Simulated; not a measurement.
# EuHg5S6 (Eu on 17 % of the Hg sites, one arrangement): which shell does photoemission see at 40.8 and 400 eV? (PBEsol)

The valence band of EuHg5S6 (Eu on 17 % of the Hg sites, one arrangement) mixes several shells. Work out by hand which one leads the spectrum's area at each photon energy.

Filled states come from the projected DOS of the program (PBEsol+U, plane waves); cross sections σ and asymmetry parameters β are those of free atoms in a Dirac–Hartree–Slater calculation. A shell's area is states × σ × angular factor, which is 1 + β·P₂(cos θ) for linear light, with θ = 30° from the polarisation and P₂ = 0.625.

**At 40.8 eV** (states counted from 20.6 eV below the zero; other shells add 13 to the products' sum of 287):

| shell | filled states a cell | cross section (Mb an electron) | β | angular factor | product | share by hand (%) | share in the simulated spectrum (%) |
| --- | --- | --- | --- | --- | --- | --- | --- |
| Eu 4f | 6.97 | 0.58 | 0.71 | 1.44 | 5.83 | 2 | 2 |
| Hg 5d | 49.62 | 4.08 | 0.44 | 1.27 | 258 | 90 | 90 |
| S 3s | 11.25 | 0.21 | 2.00 | 2.25 | 5.32 | 2 | 2 |
| S 3p | 29.20 | 0.136 | 0.09 | 1.06 | 4.21 | 1 | 1 |

**At 400 eV** (states counted from 20.6 eV below the zero; other shells add 0.15 to the products' sum of 2.88):

| shell | filled states a cell | cross section (Mb an electron) | β | angular factor | product | share by hand (%) | share in the simulated spectrum (%) |
| --- | --- | --- | --- | --- | --- | --- | --- |
| Eu 4f | 6.97 | 0.119 | 0.84 | 1.52 | 1.27 | 44 | 44 |
| Hg 5d | 49.62 | 0.0112 | 0.15 | 1.09 | 0.608 | 21 | 21 |
| S 3s | 11.25 | 0.0132 | 2.00 | 2.25 | 0.333 | 12 | 11 |
| S 3p | 29.20 | 0.00918 | 1.55 | 1.97 | 0.529 | 18 | 18 |

Hg 5d leads at 40.8 eV and Eu 4f at 400 eV. Between the two energies σ of Hg 5d changes by a factor 0.0027 and that of Eu 4f by 0.21, so their ratio moves 75-fold in favour of the second. The simulated spectrum uses the same rule on the energy-resolved DOS, so the two share columns agree within a few points.

Only crystals where the two columns agree within 4 points and the lead is clear are worked in this form. Free-atom cross sections ignore the solid's final states, no escape depth or background enters, and the count of states a shell hangs on the projection.

What the underlying runs cost (PBEsol+U, spin-polarised, EuHg5S6, 12 atoms, k-mesh 6×6×6, cutoff 420 eV), all on 4 threads of Arm Neoverse V2, shared host:

| run | wall time |
| --- | --- |
| relaxation of atoms | 8.4 min |
| SCF, states at listed k-points and DOS | 3.4 min |
